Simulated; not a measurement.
# The 1T-ZrSSe bilayer (AA) under a gate

How does the 1T-ZrSSe bilayer (AA) take up charge from its gate?

Method: plane-wave DFT, PBE-D3(BJ), built-in PAW.

## (1) The starting structure

The cell holds 6 atoms: 2 Se, 2 Zr and 2 S. Cell: a = 3.740 Å, b = 3.740 Å, c = 50.355 Å, α = 90.0°, β = 90.0°, γ = 120.0°. Regions: layer 1: 1T-ZrSSe, 3 atoms (1 Se, 1 Zr and 1 S); layer 2: 1T-ZrSSe, 3 atoms (1 Se, 1 Zr and 1 S). Vacuum lies along c.

## (2) Relaxation

The starting cell is a guess, so the in-plane lattice and the atoms are relaxed first, with the slab cut off from its images along the normal.

input.yaml

```yaml
crystal:
  lattice:
    - [3.74, 0.0, 0.0]
    - [-1.87, 3.2389350102, 0.0]
    - [0.0, 0.0, 50.3545155593]
  atoms:
    - { symbol: Se, position: [0.6666666667, 0.3333333333, 0.4041345602] }
    - { symbol: Zr, position: [0.0, 0.0, 0.4393782857] }
    - { symbol: S, position: [0.3333333333, 0.6666666667, 0.469714732] }
    - { symbol: Se, position: [0.6666666667, 0.3333333333, 0.530285268] }
    - { symbol: Zr, position: [0.0, 0.0, 0.5655289935] }
    - { symbol: S, position: [0.3333333333, 0.6666666667, 0.5958654398] }
  periodic: [true, true, false]
kpoints:
  mp_grid: { grid: [12, 12, 1] }
hamiltonian:
  xc: pbe
  dispersion: d3bj
scf:
  occupations: { method: fermi_dirac, width: 0.05 }
  convergence: { dr2_threshold: 1.0e-09 }
relax:
  f_tol: 0.004
  max_steps: 90
  cell: {}
output:
  write_potential: true
  write_density: true
  volumetric_format: npy
```

On the command line:

```bash
dft run input.yaml --threads 4 --pin off --max-ram 16384MiB --backend cpu --events-out ev --progress --plain --runs-dir out
```

Numbers of over 12 decimals in the logs are rounded to 6 here.

Output:

```text
Warning: relax.cell: scf.convergence.dr2_threshold = 1e-9 eV is looser than the 1.55319706994e-10 eV advised for a relaxation that steers and ends on the stress (1e-10 eV for each atom of the cell: 6, times the square of relax.cell.stress_2d_tol = 0.05 N/m over 19.7 Å (the atoms' height at the walk's start and 5 Å past either face), 2.544e-2 GPa, over a crystal's default 0.05). What an SCF threshold leaves in a stress goes as its square root, and in the free energy as the threshold itself, and one threshold admits the most on a small cell: [figures from the program's tests cut] Set scf.convergence.dr2_threshold to 1.55319706994e-10 eV or tighter. [rest of the remark cut]
Engine: dft, aarch64-unknown-linux-gnu
Pseudopotentials: kind: paw
Pseudopotential: Se, paw, valence charge 16, recommended cutoff 420 eV (normal), Se.paw
Pseudopotential: Zr, paw, valence charge 12, recommended cutoff 420 eV (normal), Zr.paw
Pseudopotential: S, paw, valence charge 6, recommended cutoff 420 eV (normal), S.paw
Functional definition: PBE
  parameter kappa = 0.804
  parameter beta = 0.066725
  exchange = pbe_x(kappa = kappa, mu = beta*pi^2/3)
  correlation = pbe_c(beta = beta)
Crystal: 6 atoms, lattice volume = 609.975 Å³
Basis set: ecut = 420 eV, 11965 PW (Γ), exchange–correlation on 50×50×720 points (8 copies of the dense FFT grid, shifted against one another)
Bands: 41, of which v1, the nominal top of the filled ones, is band 34 counted from 1 (33 counted from 0)
Symmetry: 6 space group operations
Space group: P3m1 (ITA 156), of the structure as read, at distance tolerance 8.5e-5 Å
k-points: 19 of 144 (time reversal used)
Non-local potential: Se, projectors of the file, l = 0: 2, l = 1: 2, l = 2: 3, l = 3: 1
Non-local potential: Zr, projectors of the file, l = 0: 3, l = 1: 2, l = 2: 2, l = 3: 2
Non-local potential: S, projectors of the file, l = 0: 2, l = 1: 2, l = 2: 2
PAW form: soft (Blöchl's): semilocal exchange-correlation on the pseudo side does not see the compensation charge
PAW one-centre angular grid: Se, 590 points (default); XC on 64 Gauss nodes
PAW one-centre angular grid: Zr, 590 points (default); XC on 64 Gauss nodes
PAW one-centre angular grid: S, 110 points (default); XC on 64 Gauss nodes
Initial density: superposition of atomic densities (neutral atoms: chi_scale 0, normalization atom), corrected by the library's trained network
Initial wavefunctions: pseudopotential atomic-orbital guess
Functional: x = pbe(κ = 0.804, μ = 0.219515), c = pbe(β = 0.066725)
SCF iter   1: F=—  HF=-21120.110615 eV  |F-HF|=—  |Δ(HF+E_count)|=         —  Δρ=9.43e-4  dr2=4.80e-2  ethr=1.77e-3  ⟨swp⟩=11.8  Hψ=4202  notcnv=0  defer=4
preconditioner: auto → LDOS  [insulator: Δε(μ)=0.235 eV  Ē_g=6.974 eV  σ=0.050 eV  W_gap=0.81  n_scr=30 (ndim 8)  ℏωp=8.5 eV  f_vac=0.737  D(μ)=0.15/eV (n_scr^D=2)  ε∞_Penn≈2.5  β→1.0]
SCF iter   2: F=—  HF=-21120.140832 eV  |F-HF|=—  |Δ(HF+E_count)|=   3.02e-2  Δρ=2.34e-3  dr2=3.56e-1  ethr=7.06e-5  ⟨swp⟩=3.8  Hψ=1836  notcnv=0  defer=16
SCF iter   3: F=—  HF=-21120.109479 eV  |F-HF|=—  |Δ(HF+E_count)|=   3.14e-2  Δρ=7.58e-4  dr2=2.41e-2  ethr=7.06e-5  ⟨swp⟩=3.3  Hψ=1375  notcnv=0  defer=16
SCF iter   4: F=—  HF=-21120.106498 eV  |F-HF|=—  |Δ(HF+E_count)|=   2.98e-3  Δρ=1.39e-4  dr2=9.54e-4  ethr=3.54e-5  ⟨swp⟩=2.5  Hψ=1101  notcnv=0  defer=16
SCF iter   5: F=—  HF=-21120.106612 eV  |F-HF|=—  |Δ(HF+E_count)|=   1.15e-4  Δρ=8.44e-5  dr2=2.57e-4  ethr=1.40e-6  ⟨swp⟩=3.0  Hψ=1226  notcnv=0  defer=16
SCF iter   6: F=—  HF=-21120.106607 eV  |F-HF|=—  |Δ(HF+E_count)|=   5.36e-6  Δρ=2.93e-5  dr2=1.77e-5  ethr=3.78e-7  ⟨swp⟩=2.9  Hψ=1141  notcnv=0  defer=16
SCF iter   7: F=—  HF=-21120.106585 eV  |F-HF|=—  |Δ(HF+E_count)|=   2.18e-5  Δρ=1.18e-5  dr2=2.91e-6  ethr=2.60e-8  ⟨swp⟩=3.3  Hψ=1311  notcnv=0  defer=16
SCF iter   8: F=—  HF=-21120.106635 eV  |F-HF|=—  |Δ(HF+E_count)|=   4.97e-5  Δρ=5.35e-6  dr2=8.84e-7  ethr=4.28e-9  ⟨swp⟩=3.3  Hψ=1548  notcnv=0  defer=16
SCF iter   9: F=—  HF=-21120.106635 eV  |F-HF|=—  |Δ(HF+E_count)|=   1.33e-7  Δρ=2.30e-6  dr2=1.42e-7  ethr=1.30e-9  ⟨swp⟩=2.5  Hψ=1099  notcnv=0  defer=16
SCF iter  10: F=—  HF=-21120.106635 eV  |F-HF|=—  |Δ(HF+E_count)|=   2.10e-7  Δρ=1.09e-6  dr2=8.66e-8  ethr=2.09e-10  ⟨swp⟩=2.9  Hψ=1537  notcnv=0  defer=16
SCF iter  11: F=—  HF=-21120.106635 eV  |F-HF|=—  |Δ(HF+E_count)|=   1.76e-8  Δρ=6.71e-7  dr2=3.36e-9  ethr=1.27e-10  ⟨swp⟩=2.5  Hψ=997  notcnv=0  defer=16
SCF iter  12: F=—  HF=-21120.106635 eV  |F-HF|=—  |Δ(HF+E_count)|=   3.00e-8  Δρ=2.00e-7  dr2=2.19e-9  ethr=1.47e-12  ⟨swp⟩=11.9  Hψ=5737  notcnv=0
SCF iter  13: F=-21120.106635 eV  HF=-21120.106635 eV  |F-HF|=1.13e-10  |Δ(HF+E_count)|=  3.42e-10  Δρ=8.67e-8  dr2=2.34e-10  ethr=1.47e-12  ⟨swp⟩=7.6  Hψ=4778  notcnv=0
SCF 1 converged in 13 iterations: F = -21120.106635 eV  dr2 = 2.34e-10
  greatest PAW one-centre occupation: 1.000 electrons in one spin orbital (limit 2), on the Se atom at site 3 (counted from 0), in its partial waves of l = 2
relax step   1: F+E_penalty+E_count = -21120.10663479 eV  Δ(F+E_penalty+E_count) = +0.000e0 eV  max|allowed force component| = 1.393e0 eV/Å  Δτ_max = 0.0000 Å  P = -7.673 N/m  Ω = 609.975 Å³  fix = [c, alpha, beta]  reactions: c -0.000 N/m  (13 SCF iters, accepted)
Crystal: 6 atoms, lattice volume = 600.105 Å³
Basis set: ecut = 420 eV, 11809 PW (Γ), exchange–correlation on 50×50×720 points (8 copies of the dense FFT grid, shifted against one another)
Initial density: handed on by an earlier stage of this run
Initial wavefunctions: those handed on with the density
iter 1 solved again at ethr=8.03e-4 eV; its pass at ethr=3.10e-3 eV (dr2=5.46e-1 eV) is discarded
SCF iter   1: F=—  HF=-21120.573329 eV  |F-HF|=—  |Δ(HF+E_count)|=         —  Δρ=5.07e-3  dr2=6.01e-1  ethr=8.03e-4  ⟨swp⟩=2.0  Hψ=5284  notcnv=0
eigensolver tolerance schedule calibrated: the retry pair's looser diagonalisation under-reported the residual by θ = 0.09 (0.16/decade); ethr = c·dr2/N_el runs at the constant in force after the calibration composes with the one it found (an armed cap, an earlier calibration), c = 4.1e-2
preconditioner: auto → Resta (q_TF=auto, 1.898 Å⁻¹)  ε∞=2.4  [insulator: Δε(μ)=0.634 eV  Ē_g=7.323 eV  σ=0.050 eV  W_gap=1.00  n_scr=30 (ndim 8)  ℏωp=8.6 eV  f_vac=0.745  D(μ)=0.00/eV (n_scr^D=0)  ε∞_Penn≈2.4  vacuum switching on, ρ_ref=3.9e-3 e/Å³]
SCF iter   2: F=—  HF=-21120.475139 eV  |F-HF|=—  |Δ(HF+E_count)|=   9.82e-2  Δρ=2.96e-3  dr2=1.13e-1  ethr=3.64e-4  ⟨swp⟩=6.5  Hψ=1698  notcnv=0  defer=1
[...]
SCF iter   7: F=—  HF=-21120.552669 eV  |F-HF|=—  |Δ(HF+E_count)|=   2.24e-5  Δρ=4.34e-5  dr2=1.86e-5  ethr=4.76e-7  ⟨swp⟩=2.3  Hψ=945  notcnv=0  defer=11
SCF iter   8: F=—  HF=-21120.552660 eV  |F-HF|=—  |Δ(HF+E_count)|=   8.36e-6  Δρ=8.71e-6  dr2=6.70e-7  ethr=2.74e-8  ⟨swp⟩=3.1  Hψ=1380  notcnv=0  defer=11
SCF iter   9: F=—  HF=-21120.552716 eV  |F-HF|=—  |Δ(HF+E_count)|=   5.52e-5  Δρ=2.68e-6  dr2=6.24e-8  ethr=9.85e-10  ⟨swp⟩=3.1  Hψ=1575  notcnv=0  defer=11
SCF iter  10: F=—  HF=-21120.552716 eV  |F-HF|=—  |Δ(HF+E_count)|=   5.23e-8  Δρ=1.52e-6  dr2=4.29e-8  ethr=9.18e-11  ⟨swp⟩=3.1  Hψ=1500  notcnv=0  defer=12
SCF iter  11: F=—  HF=-21120.552716 eV  |F-HF|=—  |Δ(HF+E_count)|=   2.30e-9  Δρ=4.20e-7  dr2=1.19e-9  ethr=6.31e-11  ⟨swp⟩=2.4  Hψ=1035  notcnv=0  defer=12
SCF iter  12: F=-21120.552716 eV  HF=-21120.552716 eV  |F-HF|=2.18e-11  |Δ(HF+E_count)|=   2.84e-9  Δρ=1.72e-7  dr2=5.50e-10  ethr=1.47e-12  ⟨swp⟩=11.1  Hψ=5488  notcnv=0
SCF 3 converged in 12 iterations: F = -21120.552716 eV  dr2 = 5.50e-10
relax step   3: F+E_penalty+E_count = -21120.55271563 eV  Δ(F+E_penalty+E_count) = -1.015e-1 eV  max|allowed force component| = 7.582e-2 eV/Å  Δτ_max = 0.1904 Å  P = -0.667 N/m  Ω = 597.338 Å³  energy of the carried Pulay correction = +2.552e-4 eV  fix = [c, alpha, beta]  reactions: c -0.000 N/m  (12 SCF iters, accepted)
[...]
relax step   4: F+E_penalty+E_count = -21120.54529376 eV  Δ(F+E_penalty+E_count) = +7.422e-3 eV  max|allowed force component| = 1.746e-1 eV/Å  Δτ_max = 0.1929 Å  P = +0.072 N/m  Ω = 594.122 Å³  energy of the carried Pulay correction = +3.210e-4 eV  fix = [c, alpha, beta]  (12 SCF iters, rejected (line search))
[...]
relax step   5: F+E_penalty+E_count = -21120.55911287 eV  Δ(F+E_penalty+E_count) = -6.397e-3 eV  max|allowed force component| = 2.385e-2 eV/Å  Δτ_max = 0.0432 Å  P = -0.178 N/m  Ω = 595.613 Å³  energy of the carried Pulay correction = +2.904e-4 eV  fix = [c, alpha, beta]  reactions: c -0.000 N/m  (12 SCF iters, accepted)
[...]
relax step   6: F+E_penalty+E_count = -21120.56169715 eV  Δ(F+E_penalty+E_count) = -2.584e-3 eV  max|allowed force component| = 5.924e-3 eV/Å  Δτ_max = 0.0466 Å  P = +0.022 N/m  Ω = 594.483 Å³  energy of the carried Pulay correction = +3.136e-4 eV  fix = [c, alpha, beta]  reactions: c +0.000 N/m  (12 SCF iters, accepted)
[...]
relax step   7: F+E_penalty+E_count = -21120.56170643 eV  Δ(F+E_penalty+E_count) = -9.276e-6 eV  max|allowed force component| = 2.066e-3 eV/Å  Δτ_max = 0.0038 Å  P = -0.020 N/m  Ω = 594.976 Å³  energy of the carried Pulay correction = +3.034e-4 eV  fix = [c, alpha, beta]  reactions: c -0.000 N/m  (8 SCF iters, accepted)
Initial wavefunctions: pseudopotential atomic-orbital guess (no wavefunctions were taken with the density)
iter 1 solved again at ethr=7.28e-8 eV; its pass at ethr=3.10e-3 eV (dr2=4.95e-5 eV) is discarded
SCF iter   1: F=—  HF=-21120.561266 eV  |F-HF|=—  |Δ(HF+E_count)|=         —  Δρ=1.06e-5  dr2=8.45e-8  ethr=7.28e-8  ⟨swp⟩=5.6  Hψ=7951  notcnv=0
SCF iter   2: F=—  HF=-21120.561361 eV  |F-HF|=—  |Δ(HF+E_count)|=   9.49e-5  Δρ=5.48e-6  dr2=3.59e-8  ethr=1.24e-10  ⟨swp⟩=4.3  Hψ=2205  notcnv=0
SCF iter   3: F=—  HF=-21120.561361 eV  |F-HF|=—  |Δ(HF+E_count)|=   6.23e-8  Δρ=2.19e-6  dr2=7.95e-8  ethr=5.28e-11  ⟨swp⟩=3.3  Hψ=1466  notcnv=0
SCF iter   4: F=—  HF=-21120.561361 eV  |F-HF|=—  |Δ(HF+E_count)|=   2.14e-9  Δρ=1.07e-6  dr2=6.49e-9  ethr=5.28e-11  ⟨swp⟩=2.5  Hψ=1031  notcnv=0
SCF iter   5: F=-21120.561361 eV  HF=-21120.561361 eV  |F-HF|=7.28e-10  |Δ(HF+E_count)|=   2.14e-9  Δρ=3.82e-7  dr2=4.24e-10  ethr=1.47e-12  ⟨swp⟩=14.2  Hψ=6551  notcnv=0
SCF 8 converged in 5 iterations: F = -21120.561361 eV  dr2 = 4.24e-10
relax step   8: F+E_penalty+E_count = -21120.56136121 eV  Δ(F+E_penalty+E_count) = +3.452e-4 eV  max|allowed force component| = 2.086e-3 eV/Å  Δτ_max = 0.0000 Å  P = -0.019 N/m  Ω = 594.976 Å³  fix = [c, alpha, beta]  reactions: c -0.000 N/m  stress off target by 1.87e-2 N/m on what of the cell is left free  SCF on the basis re-selected at this cell (its energy is not comparable with the rows above)  (5 SCF iters)
basis re-selected at this cell: Δ(F+E_penalty+E_count) = +3.452e-4 eV, ΔP = +0.002 N/m vs the last step (what re-selecting the basis moved, of the pressure what is left beyond the Pulay correction that the steps carried, after the strain that the cell walked since its last selection, with what the two solves' SCF thresholds leave and, on support functions, any second-order correction that the steps lacked; it is no m [...]
WARN: The output density's exchange-correlation potential varies sharply where the density is thin. Do not read a vacuum level from v_tot or v_xc, or from such a field of the output density. On a cell that repeats whose density bears no net charge and no dipole along the vacuum's axis use v_es (v_loc + v_h of the components); under efield.dipole_correction with no amplitude use v_es + v_field, which holds any externa [...]
SCF converged after 5 iterations
Free energy (F): -21120.561361 eV
Harris-Foulkes:  -21120.561361 eV  (|F-HF|=7.28e-10)
Internal energy: -21120.561181 eV  (E = F + TS)
E sigma→0 (E₀):  -21120.561271 eV
Entropy (-TS):   -0.000180 eV (-0.030 meV/atom)
Fermi energy:    -5.519823 eV
--- Per-component energies (eV) ---
  E_band       = -2008.395124
  E_kinetic    = 1117.905093
  E_local      = -322063.601726  (includes V_loc(G=0)·N_el)
  E_nonlocal   = -979.300247
  E_hartree    = 160201.156823
  E_xc         = -728.400962
  E_vxc        = -756.060848  (∫ρ·V_xc dr)
  E_paw        = -10929.195728  (= ΣΔE_a)
  E_vpaw       = 270.350406  (= ΣTr[D̂ρ^β])
  E_aug_tail   = -0.001127  (compensation charges beyond the density's cutoff)
  E_ewald      = 152262.785734
  E_disp       = -1.909041  (pairwise vdW)
  E_smearing   = -0.000180  (= −TS)
  E_closure    = -0.000000  (closes the sum)
  Σ components = -21120.561361   (vs F -21120.561361, Δ=0.00e0)
--- Forces (eV/Å), atoms counted from 1 ---
  atom   1  Se     0.00000000     0.00000000    -0.00160981
  atom   2  Zr     0.00000000    -0.00000000     0.00208413
  atom   3  S      0.00000000    -0.00000000    -0.00002621
  atom   4  Se     0.00000000     0.00000000    -0.00206547
  atom   5  Zr     0.00000000    -0.00000000     0.00196058
  atom   6  S      0.00000000    -0.00000000    -0.00035180
  max |Σ_I F_I| component: 8.57e-6 eV/Å
--- 2D stress c σ (N/m, compression-positive) ---
       -0.018684      -0.000000      -0.000000
       -0.000000      -0.018684      -0.000000
       -0.000000      -0.000000      -0.000000
  P = ½ c Tr σ = -0.0187 N/m
--- Band table (eV; the first three rows and the last of 19) ---
  k-point 0: bands = [... 30 lower, -5.8720, -5.8720, -5.7590, -5.7590, -4.5592, -4.5592, -4.5343, -4.5343, ... 3 higher]
  k-point 1: bands = [... 30 lower, -6.3566, -6.2093, -6.1160, -5.9918, -4.4895, -4.4591, -4.2855, -4.2572, ... 3 higher]
  k-point 2: bands = [... 30 lower, -6.7905, -6.5092, -6.3754, -6.2638, -4.5833, -4.5704, -3.7992, -3.7798, ... 3 higher]
  k-point 18: bands = [... 30 lower, -7.9234, -7.8883, -7.8174, -7.6251, -3.7738, -3.7469, -3.3978, -3.2336, ... 3 higher]
  the weakly bound empty levels are not read free of the cell's end (no_gap_told)
--- Relaxed structure (7 steps of the walk, 6 accepted, 1 SCFs on fresh bases) ---
  F+E_penalty+E_count = -21120.56136121 eV   max|allowed force component| = 2.086e-3 eV/Å   (the final SCF, on the basis selected at the relaxed cell)
  cell:  # Å, volume = 594.9765 Å³
    - [3.693732, 0.0, 0]
    - [-1.846866, 3.198866, 0]
    - [0, 0, 50.3545155593]
  atoms:
    - { symbol: Se, position: [0.666667, 0.333333, 0.411033] }
    - { symbol: Zr, position: [7.618825982340835e-18, 0, 0.443792] }
    - { symbol: S, position: [0.333333, 0.666667, 0.471652] }
    - { symbol: Se, position: [0.666667, 0.333333, 0.528387] }
    - { symbol: Zr, position: [-7.702692899283427e-18, 0, 0.561066] }
    - { symbol: S, position: [0.333333, 0.666667, 0.588977] }
```

Run time: 2.1 min. Hardware: 4 threads of Arm Neoverse V1, shared host; peak memory 1.1 GiB; 8.2 min of CPU time.

Step by step:

| step | energy less that of the first step (eV) | largest force component (eV/Å) | volume (Å³) |
| --- | --- | --- | --- |
| 1 | 0.0000 | 1.3932 | 609.98 |
| 2 | -0.3446 | 0.7177 | 600.11 |
| 3 | -0.4461 | 0.0758 | 597.34 |
| 4 | -0.4387 | 0.1746 | 594.12 |
| 5 | -0.4525 | 0.0238 | 595.61 |
| 6 | -0.4551 | 0.0059 | 594.48 |
| 7 | -0.4551 | 0.0021 | 594.98 |
| 8* | -0.4547 | 0.0021 | 594.98 |

Relaxation steps marked * repeat the geometry before them on a plane-wave basis chosen anew for their cell, so energy and pressure can jump there. Relaxation step 4 was tried and not accepted.

Forces are held to the 6 operations that the run works with; a distortion that breaks them can't arise in this run.

| cell as run | before | after | change |
| --- | --- | --- | --- |
| a (Å) | 3.740 | 3.694 | -1.2 % |
| b (Å) | 3.740 | 3.694 | -1.2 % |

The atoms that moved most (Å, along periodic axes as changes of fractional coordinates times the final cell, across vacuum about the mean position):

| atom | dx | dy | dz | length |
| --- | --- | --- | --- | --- |
| Se1 | 0.000 | 0.000 | 0.347 | 0.347 |
| S6 | 0.000 | 0.000 | -0.347 | 0.347 |
| Zr5 | 0.000 | 0.000 | -0.225 | 0.225 |
| Zr2 | 0.000 | 0.000 | 0.222 | 0.222 |
| S3 | 0.000 | 0.000 | 0.098 | 0.098 |
| Se4 | 0.000 | 0.000 | -0.096 | 0.096 |

Final coordinates:

```xyz
6
Lattice="3.6937 0.0000 0.0000 -1.8469 3.1989 0.0000 0.0000 0.0000 50.3545" Properties=species:S:1:pos:R:3
Se    1.8469    1.0663   20.6974
Zr    0.0000    0.0000   22.3470
S     0.0000    2.1326   23.7498
Se    1.8469    1.0663   26.6066
Zr    0.0000    0.0000   28.2522
S     0.0000    2.1326   29.6577
```

This step gave:

```yaml
energy_at_zero_smearing: -21120.5613 eV
```

The lattice constant a goes from 3.740 to 3.694 Å.

[end of part 1 of 3]

[Logs are printed without paths, hosts, clocks, repeated set-up lines and the standing remarks that a program may print on its own settings, such as how far it seeks lower states.]

[Hosts, paths, dates, database ids (printed as entryN), source tags and the programs' standing remarks are cut or masked in the printed files.]

[Maps of the electrostatic potential energy from the program leave out the sawtooth potential of an applied field or a dipole correction, so their vacuum need not be flat; planar profiles and work functions include it.]
